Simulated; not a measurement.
Computed results, one entry a study.

**Random alloy of the monolayer 2H MoS2-MoSe2 line, x = 0.62 (75 atoms): support functions against a reference**

The cell holds 75 atoms: 25 Mo, 19 S and 31 Se. Cell: a = 16.337 Å, b = 16.337 Å, c = 18.500 Å, α = 90.0°, β = 90.0°, γ = 120.0°. It derives from MoS2 and MoSe2. monolayer 2H MoS2-MoSe2: 75 atoms, 31 of 50 S sites given to Se at random, cell and internal coordinates interpolated linearly between the end members (Vegard's rule); not relaxed, displaced by a Gaussian of 0.02 A. Lattice constants are starting values near those of PBE. Vacuum lies along c.

```
method                                           : Kohn-Sham DFT, PBE, PAW (set soft_2, large core), plane waves (and 4 further levels or steps)
program                                          : unnamed code
settings of one run                              : cutoff 420 eV, 1×1×1 k-mesh, fixed occupations, threads 4, repeats 1×1×1, PAW set soft 2
cost                                             : 12 runs, 44 min in all on 4 threads of Arm Neoverse V2, shared host (the runs of this entry)
notes                                            : One k-point samples the zone, so gaps and level spacings can miss the band edges. The program’s warnings: datasets by core. The potential stands 5.71 eV above the highest filled level over the upper face and 5.68 eV under the lower one, a reading of the ionisation potential at this level on the run’s k-points, but a rough one: there is no dipole correction, and the values are taken inside the vacuum, not at the faces. The geometry was built by rule, was displaced at random and isn’t relaxed at this level: its force components are 0.73 eV/Å r.m.s. [rest of the remark cut]
free energy per atom                             : -2946.9110 eV/atom
r.m.s. force component                           : 0.7337 eV/Å
spacing of highest filled and lowest empty level : 1.848 eV
potential in mid-vacuum, over the Fermi level    : 5.695 eV
wall time of the 12 DFT runs                     : 44 min
```

Against plane waves at 420 eV, the forces differ by 0.42 meV/Å (0.057 %) with support functions medium. At 75 atoms the fastest of the runs at a preset level, support functions low, takes roughly 1.8 times the time of plane waves (whose run also made extra analyses, so the like-for-like ratio is larger), in 14 SCF cycles against 17.

[Logs are printed without paths, hosts, clocks, repeated set-up lines and the standing remarks that a program may print on its own settings, such as how far it seeks lower states.]

[Hosts, paths, dates, database ids (printed as entryN), source tags and the programs' standing remarks are cut or masked in the printed files.]
